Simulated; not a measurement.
Records of electronic-structure calculations.

```xyz
16
Lattice="8.640 0.000 0.000 0.000 2.880 0.000 0.000 0.000 24.426" Properties=species:S:1:pos:R:3 subject="Simulated STM of Cr(100)-(3x1)-As, hollow site" method="plane-wave DFT, PBE, built-in PAW; Tersoff-Hamann images (and 1 further level or step)" program="unnamed code" settings_of_one_run="cutoff 420 eV, 8×20×1 k-mesh, Fermi-Dirac occupations, smearing width 0.05 eV, collinear spin, surface Cr(100)-(3x1)-As, hollow site, biases (-0.05, -0.4, -1.2, 0.05, 0.4, 1.2) V, heights (3.5) Å, PAW set soft 2, starting moments on Cr, summing to 6 μB" cost="4 runs, 75 min in all on 4 threads of Arm Neoverse V2, shared host (the runs of this entry)" notes="The run is spin-polarised, with a total moment of 10.37 μB a cell (absolute 28.61). The program’s warnings: moment headroom below auto and xc potential rough in thin density. Windows of 0.1 eV or less hold few states of the mesh, so their images are sensitive to sampling. The in-plane cell was held at the value typed in, not relaxed. Spin-orbit coupling is left out." work_function="4.28 eV" filled_states_sample_bias_minus_0p05_v_setpoint_the_mean_density_at_3p5_a="corrugation 0.82 Å, highest over As" filled_states_sample_bias_minus_0p4_v_setpoint_the_mean_density_at_3p5_a="corrugation 0.79 Å, highest over As" filled_states_sample_bias_minus_1p2_v_setpoint_the_mean_density_at_3p5_a="corrugation 0.98 Å, highest over As" empty_states_sample_bias_plus_0p05_v_setpoint_the_mean_density_at_3p5_a="corrugation 0.68 Å, highest over As" empty_states_sample_bias_plus_0p4_v_setpoint_the_mean_density_at_3p5_a="corrugation 0.72 Å, highest over As" empty_states_sample_bias_plus_1p2_v_setpoint_the_mean_density_at_3p5_a="corrugation 0.94 Å, highest over As"
Cr    0.000    0.000    8.500
Cr    2.880    0.000    8.500
Cr    5.760    0.000    8.500
Cr    1.440    1.440    9.940
Cr    4.320    1.440    9.940
Cr    7.200    1.440    9.940
Cr    0.001    0.000   11.382
Cr    2.879    0.000   11.382
Cr    5.760    0.000   11.354
Cr    1.440    1.440   12.872
Cr    4.331    1.440   12.821
Cr    7.189    1.440   12.821
Cr   -0.048    0.000   14.215
Cr    2.928    0.000   14.215
Cr    5.760    0.000   14.136
As    1.440    1.440   15.624
```

[Logs are printed without paths, hosts, clocks, repeated set-up lines and the standing remarks that a program may print on its own settings, such as how far it seeks lower states.]

[Hosts, paths, dates, database ids (printed as entryN), source tags and the programs' standing remarks are cut or masked in the printed files.]
